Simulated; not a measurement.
# ScAlN2 (wurtzite [0001] superlattice) (P3m1): band gap by G0W0 on PBEsol, part 2 of 2

Aim: the quasiparticle gap of ScAlN2 (wurtzite [0001] superlattice) (P3m1), starting from PBEsol.

PBEsol, then G0W0 on it, plane waves, PAW. Known limits of the many-body steps: finite bands, screening cutoff and k mesh; no spin-orbit coupling in G0W0.

So far. Step 3 (The PBEsol band structure): Over mesh and path the gap is 3.258 eV, direct, at k = (0.333, 0.333, 0.500). The relaxed cell has a = 3.328, c = 5.100 Å (conventional setting).

The structure was built from a prototype and need not be the compound's stable phase.

## 4. G0W0 on the 6×6×4 mesh

G0W0 replaces the xc potential by a self-energy built once from the orbitals of the start. Levels are corrected in the window of bands that the input names, at points of the mesh.

This step: G0W0 on PBEsol, plane waves, PAW; PAW set soft_1.

Input file input.yaml:

```yaml
crystal:
  lattice:
    - [3.32785183, 0.0, 0.0]
    - [-1.663925915, 2.8820042248, 0.0]
    - [0.0, 0.0, 5.1004472896]
  atoms:
    - { symbol: Al, position: [0.3333333333, 0.6666666667, 0.0484213202] }
    - { symbol: "N", position: [0.3333333333, 0.6666666667, 0.4174526735] }
    - { symbol: Sc, position: [0.6666666667, 0.3333333333, 0.5353816109] }
    - { symbol: "N", position: [0.6666666667, 0.3333333333, 0.9559789376] }
kpoints:
  mp_grid: { grid: [6, 6, 4] }
hamiltonian:
  xc: pbesol
  pseudopotentials: { kind: paw, paw: { folder: soft_1 }, xc_functional: pbe }
scf:
  occupations: { method: fixed }
gw:
  n_empty_bands: 128
  ecut_chi: 110.0
  qp_bands: [v2, c2]
  qp_kpoints: band_edges
  screening: { model: contour_deformation }
```

Started as:

```console
$ dft run input.yaml --threads 8 --pin off --max-ram 17510MiB --backend cpu --events-out ev --progress --plain --runs-dir out
```

Numbers of over 12 decimals in the logs are rounded to 6 here.

Output:

```text
[...]
Crystal: 4 atoms, lattice volume = 48.918 Å³
Basis set: ecut = 420 eV, 953 PW (Γ)
Bands: 16, of which v1, the nominal top of the filled ones, is band 12 counted from 1 (11 counted from 0)
Symmetry: 6 space group operations
[...]
k-points: 24 of 144 (time reversal used)
[...]
SCF iter   1: F=—  HF=-3401.147162 eV  |F-HF|=—  |Δ(HF+E_count)|=         —  Δρ=9.56e-2  dr2=6.89e0  ethr=3.10e-3  ⟨swp⟩=4.0  Hψ=1669  notcnv=0  defer=21
[...]
SCF iter   9: F=-3398.945531 eV  HF=-3398.945531 eV  |F-HF|=2.78e-8  |Δ(HF+E_count)|=   4.58e-7  Δρ=1.52e-5  dr2=3.71e-8  ethr=4.17e-10  ⟨swp⟩=3.2  Hψ=1632  notcnv=0
SCF 1 converged in 9 iterations: F = -3398.945531 eV  dr2 = 3.71e-8
[...]
G₀W₀ screening: q 1/24
[... further progress lines ...]
SCF converged after 9 iterations
Free energy (F): -3398.945531 eV
[...]
Internal energy: -3398.945531 eV  (E = F + TS)
E sigma→0 (E₀):  -3398.945531 eV
Fermi energy:    7.698111 eV
[...]
--- Band table (eV; the first three rows and the last of 24) ---
  k-point 0: bands = [... 8 lower, 6.2077, 7.0703, 7.0703, 7.5098, 10.9587, 12.8207, 12.8207, 14.5235]
  k-point 1: bands = [... 8 lower, 6.1769, 6.8775, 7.0704, 7.0704, 11.6614, 13.0062, 13.0062, 14.7170]
  k-point 2: bands = [... 8 lower, 6.1460, 6.2978, 7.0709, 7.0709, 12.5926, 13.2023, 13.2023, 13.9338]
  k-point 23: bands = [... 8 lower, 5.5616, 6.5604, 6.9864, 7.6981, 10.9557, 12.4467, 13.5189, 14.7819]
--- G₀W₀: contour deformation, 6 samples at zero and on the imaginary axis and 2 off it, 144 q-points, 128 empty bands' worth ---
  eigenvalues of the whole cell's RPA ε∞ on this k-mesh (on a slab, of 1 + 4πα/V) = 5.6833, 5.7077, 5.7077; static W/v taken at q = 0 is 0.175428
  bands read: the sum over 140 bands ends inside a degenerate multiplet in 2 slots, whose members it reads at an even weight; the widest, k=0: bands 140 to 141 (counted from 1) at 1/2 each
  gw.qp_kpoints: band_edges: 22 of 24 stored k-points solved, in 1 pass; an edge of the gap read off the rows below is read off those points alone
    valence top: of the k-points left out ik 1 came nearest to being solved in a further pass, in band 11 (counted from 1, as in the quasiparticle table): it holds the edge there only if its correction is more favourable than any solved in that band by at least 0.621 eV; those differ by 0.274 eV
    conduction bottom: of the k-points left out ik 1 came nearest to being solved in a further pass, in band 13 (counted from 1, as in the quasiparticle table): it holds the edge there only if its correction is more favourable than any solved in that band by at least 0.703 eV; those differ by 0.675 eV
    ik  band        ε_KS         Σx   Σc(E_QP)       V_xc       Z   E_QP_lin       E_QP  E_QP is
     0    11      7.0703   -20.7618     3.2188   -16.9807  0.7555     6.5039     6.5082  root
     0    12      7.5098   -21.0496     3.1434   -17.5304  0.7492     7.1320     7.1340  root
     0    13     10.9587    -8.9184    -3.7993   -13.3313  0.8022    11.5758    11.5724  root
     0    14     12.8207   -10.2931    -6.6947   -18.5308  0.7435    14.4170    14.3636  root
     2    11      7.0709   -20.6690     3.1631   -16.9783  0.7547     6.5395     6.5433  root
     2    12      7.0709   -20.6690     3.1631   -16.9783  0.7547     6.5395     6.5433  root
     2    13     12.5926    -9.5922    -4.0430   -14.3876  0.7870    13.3516    13.3451  root
     2    14     13.2023   -10.8088    -6.8995   -19.2812  0.7328    14.8385    14.7752  root
     3    11      6.9391   -20.7926     3.2261   -17.0499  0.7522     6.4187     6.4224  root
     3    12      7.5305   -21.0631     3.1633   -17.5106  0.7496     7.1393     7.1414  root
     3    13     12.1858    -9.7102    -4.6552   -15.3202  0.7792    13.1525    13.1406  root
     3    14     12.3903    -9.5812    -5.3212   -16.0530  0.7697    13.5620    13.5409  root
     4    11      7.0364   -20.8878     3.2091   -17.1978  0.7515     6.5522     6.5555  root
     4    12      7.2640   -20.7522     3.1985   -17.1125  0.7498     6.8201     6.8229  root
     4    13     12.3746    -9.3455    -5.0864   -15.4944  0.7752    13.4537    13.4371  root
     4    14     12.8412   -10.2829    -5.1986   -16.6101  0.7610    13.9922    13.9699  root
     6    11      6.9161   -20.6863     3.2066   -16.9705  0.7521     6.4033     6.4069  root
     6    12      7.2704   -20.7420     3.2069   -17.0913  0.7498     6.8237     6.8266  root
     6    13     12.1988    -9.3470    -5.0736   -15.4760  0.7743    13.2707    13.2542  root
     6    14     12.9395   -10.4776    -6.6986   -18.7164  0.7410    14.5345    14.4796  root
     7    11      7.0720   -21.2413     3.1853   -17.7409  0.7446     6.7554     6.7568  root
     7    12      7.4758   -20.7629     3.1758   -17.1411  0.7512     7.0271     7.0299  root
     7    13     11.5640    -9.2545    -5.2040   -15.6081  0.7766    12.7324    12.7136  root
     7    14     12.8692   -10.2950    -6.5825   -18.3946  0.7457    14.4371    14.3863  root
     8    11      7.2511   -21.3748     3.2199   -17.8012  0.7473     6.8957     6.8975  root
     8    12      7.3416   -20.6868     3.1625   -17.0887  0.7506     6.9032     6.9059  root
     8    13     11.7777    -9.1073    -5.1790   -15.3969  0.7769    12.9061    12.8883  root
     8    14     13.0014   -10.4519    -6.6609   -18.6435  0.7422    14.5866    14.5321  root
     9    11      7.2883   -20.6709     3.2106   -17.0101  0.7508     6.8352     6.8381  root
     9    12      7.3055   -21.4007     3.2365   -17.7991  0.7481     6.9385     6.9404  root
     9    13     11.8246    -9.0428    -5.0944   -15.1846  0.7760    12.8881    12.8719  root
     9    14     12.8588    -8.4484    -5.1193   -14.5631  0.7752    13.8696    13.8541  root
    10    11      7.1539   -21.2922     3.2231   -17.7245  0.7462     6.8077     6.8094  root
    10    12      7.3945   -20.8104     3.1621   -17.2373  0.7502     6.9812     6.9836  root
    10    13     11.4752    -8.6287    -4.9869   -14.6257  0.7823    12.4991    12.4852  root
    10    14     13.0834   -10.5601    -6.7630   -18.8715  0.7389    14.6894    14.6318  root
    11    11      7.2501   -21.2679     3.1256   -17.8541  0.7460     6.9608     6.9619  root
    11    12      7.4983   -20.6018     3.2236   -16.8672  0.7533     6.9837     6.9874  root
    11    13     11.4617    -8.8183    -5.0375   -14.8863  0.7793    12.5070    12.4921  root
    11    14     12.5901    -9.3012    -4.7303   -15.0124  0.7782    13.5845    13.5708  root
[...]
21    11      6.4006   -20.9682     3.7027   -16.7256  0.7390     5.8554     5.8608  root
    21    12      7.6879   -20.9117     3.1861   -17.2621  0.7523     7.2215     7.2244  root
    21    13     10.9823    -8.9519    -4.9012   -14.8764  0.7828    12.0192    12.0056  root
    21    14     12.9593   -10.1477    -5.5040   -16.8636  0.7584    14.1983    14.1713  root
    22    11      6.4718   -20.1225     3.3463   -16.2780  0.7451     5.9693     5.9735  root
    22    12      7.6937   -21.1987     3.0910   -17.7571  0.7505     7.3416     7.3432  root
    22    13     10.9692    -9.2706    -4.9088   -15.2515  0.7810    12.0562    12.0413  root
    22    14     12.8147   -10.2137    -5.8381   -17.3722  0.7531    14.1698    14.1352  root
    23    11      6.9864   -20.9939     3.2815   -17.2404  0.7504     6.5111     6.5143  root
    23    12      7.6981   -21.3528     3.0510   -18.0067  0.7495     7.4019     7.4030  root
    23    13     10.9557    -9.5427    -4.9222   -15.5819  0.7794    12.0889    12.0727  root
    23    14     12.4467    -9.3614    -5.7263   -16.3477  0.7647    13.7345    13.7067  root
```

The job ended after 79 s (8 threads of Arm Neoverse N1, shared host; peak memory 0.79 GiB; 8.7 min of CPU time).

Numbers from this step:

```
bands summed                                    : 140
RPA ε∞ on this mesh (eigenvalues)               : 5.683, 5.708, 5.708
plane waves in the screening matrix             : 123
q-points in the mesh                            : 144
G0W0 gap over the corrected points              : 4.169 eV
k of the valence top                            : 0.3333, 0.3333, -0.5
k of the conduction bottom                      : 0, 0, 0
starting gap on the mesh                        : 3.258 eV
Z at the valence top                            : 0.7495
Z at the conduction bottom                      : 0.8022
least direct G0W0 gap over the corrected points : 4.438 eV
```

Over 22 of 24 irreducible mesh points the G0W0 gap is 4.169 eV, from k = (0.333, 0.333, -0.500) to k = Γ. The PBEsol gap of this run on the mesh is 3.258 eV. Other states bound it: the two that bound the G0W0 gap lie 3.261 eV apart in PBEsol, so state for state the correction is 4.169 − 3.261 = +0.908 eV, while gap against gap it is 4.169 − 3.258 = +0.911 eV. The start of this run differs from the step before in mesh (12×12×4 and 6×6×4).

Labels follow the order of the start: v1 is the top filled band, c1 the lowest empty one; levels that stay degenerate share a row, the window can cut a multiplet, doubted levels are not marked in this list, bands outside the window were not corrected, and the list may be a part of the corrected levels. The levels before and after the correction (eV, zero at the valence-band top of each column):

|  | conduction bottom | valence top |
| --- | --- | --- |
| Kohn-Sham | 3.26 | 0.00 |
| G0W0 | 4.17 | 0.00 |

```csv
,level,occupation,energy (eV)
Kohn-Sham,Γ v2,2,-0.628
Kohn-Sham,Γ v1,2,-0.188
Kohn-Sham,Γ c1,0,3.261
Kohn-Sham,Γ c2,0,5.123
Kohn-Sham,(0.333 0.333 -0.5) v2,2,-0.712
Kohn-Sham,(0.333 0.333 -0.5) v1,2,0.000
Kohn-Sham,(0.333 0.333 -0.5) c1,0,3.258
Kohn-Sham,(0.333 0.333 -0.5) c2,0,4.749
G0W0,Γ v2,2,-0.895
G0W0,Γ v1,2,-0.269
G0W0,Γ c1,0,4.169
G0W0,Γ c2,0,6.961
G0W0,(0.333 0.333 -0.5) v2,2,-0.889
G0W0,(0.333 0.333 -0.5) v1,2,0.000
G0W0,(0.333 0.333 -0.5) c1,0,4.670
G0W0,(0.333 0.333 -0.5) c2,0,6.304
```

The parts of the quasiparticle energy for the two states that bound the G0W0 gap, in eV on the run's own scale (QP = start + Σx + Σc − Vxc, with Σc at the quasiparticle energy):

| edge | k | band | start | Σx | Σc | Vxc | Z | QP |
| --- | --- | --- | --- | --- | --- | --- | --- | --- |
| valence top | (0.333, 0.333, -0.500) | 12 | 7.698 | −21.353 | 3.051 | −18.007 | 0.750 | 7.403 |
| conduction bottom | Γ | 13 | 10.959 | −8.918 | −3.799 | −13.331 | 0.802 | 11.572 |

## 5. The runs together

Each gap is the least one over the points named; times are wall times on shared hosts, not benchmarks. A G0W0 time includes the run's own self-consistent start. Rows marked * are further runs, not shown as steps, whose inputs differ from the G0W0 step on the same start in the columns given; solver thresholds can differ too. Symmetry makes (0.333, 0.333, 0.500) and (0.333, 0.333, -0.500) one point.

| level | mesh | files, cutoff | bands summed, screening | points | gap (eV) | valence top | conduction bottom | least direct gap (eV) | time |
| --- | --- | --- | --- | --- | --- | --- | --- | --- | --- |
| PBEsol | 12×12×4 | soft_1 PAW, 420 eV | - | mesh and path | 3.258 | (0.333, 0.333, 0.500) | (0.333, 0.333, 0.500) | 3.258 | 3.2 s |
| G0W0@PBEsol* | 6×6×4 | soft_1 PAW, 420 eV | 44, 44 eV | 23 of 24 irreducible mesh points | 3.830 | (0.333, 0.333, -0.500) | Γ | 4.093 | 19 s |
| G0W0@PBEsol | 6×6×4 | soft_1 PAW, 420 eV | 140, 110 eV | 22 of 24 irreducible mesh points | 4.169 | (0.333, 0.333, -0.500) | Γ | 4.438 | 79 s |

## 6. Outcome

```yaml
pbesol_gap_over_mesh_and_path: 3.258 eV, direct, at k = (0.333, 0.333, 0.500)
g0w0_pbesol_gap_over_22_of_24_irreducible_mesh_points: 4.169 eV, from k = (0.333, 0.333, -0.500) to k = Γ
gw_settings: 6×6×4 mesh, 128 empty bands, screening to 110 eV, PAW set soft_1 files
known_limits: finite bands, screening cutoff and k mesh; no spin-orbit coupling in G0W0
```

What this shows: Over 22 of 24 irreducible mesh points the G0W0 gap is 4.169 eV, from k = (0.333, 0.333, -0.500) to k = Γ. The PBEsol gap of this run on the mesh is 3.258 eV. Other states bound it: the two that bound the G0W0 gap lie 3.261 eV apart in PBEsol, so state for state the correction is 4.169 − 3.261 = +0.908 eV, while gap against gap it is 4.169 − 3.258 = +0.911 eV. The valence state moves by 7.403 − 7.698 = −0.295 eV and the conduction state by 11.572 − 10.959 = +0.613 eV, on the run's own scale; with 44 bands the edge states move by +0.275 and +0.844 eV, so the split between the edges depends on the bands and cutoff. Both edges that PBEsol shows over mesh and path lie at k points where levels were corrected. G0W0 has the conduction bottom at another k point than that. Levels at other points were not corrected, so a lower G0W0 gap elsewhere in the zone is not ruled out. From 44 bands and 44 eV to 140 bands and 110 eV the gap moves by 4.169 − 3.830 = +0.339 eV; bands and screening cutoff rise together, so their parts are not told apart. Two runs can't test a law of convergence, so the limit is not known. The G0W0 runs are scalar-relativistic. No pair of G0W0 runs that differ in the mesh alone is shown (6×6×4 is a supercell whose nearest images lie 20 Å apart), so the error from the mesh is not known here. G0W0 is shown with one set of atomic data (soft_1 PAW), so the error from the files is not known here.

[Paths, hosts, dates, memory and timing lines, banners, echoed tables and standing remarks are left out of the program output.]

[Logs are printed without paths, hosts, clocks, repeated set-up lines and the standing remarks that a program may print on its own settings, such as how far it seeks lower states.]

[Runs of the session that timed out or met a known fault of the program may be left out.]

[Cells called generated may have been cut or substituted from an entry of the Crystallography Open Database or the Materials Project.]

[Hosts, paths, dates, database ids (printed as entryN), source tags and the programs' standing remarks are cut or masked in the printed files.]

[Where an RPA ε∞ is given, it is that of the G0W0 mesh and is not shown converged in it. Names of k-points follow the symmetry that the program found, which can be lower than the space group named. Band edges on a path are those of the sampled points; other points can move an edge, and change direct to indirect where valleys lie close.]

[Hybrid gaps are those of their k-mesh and are not shown converged in it.]
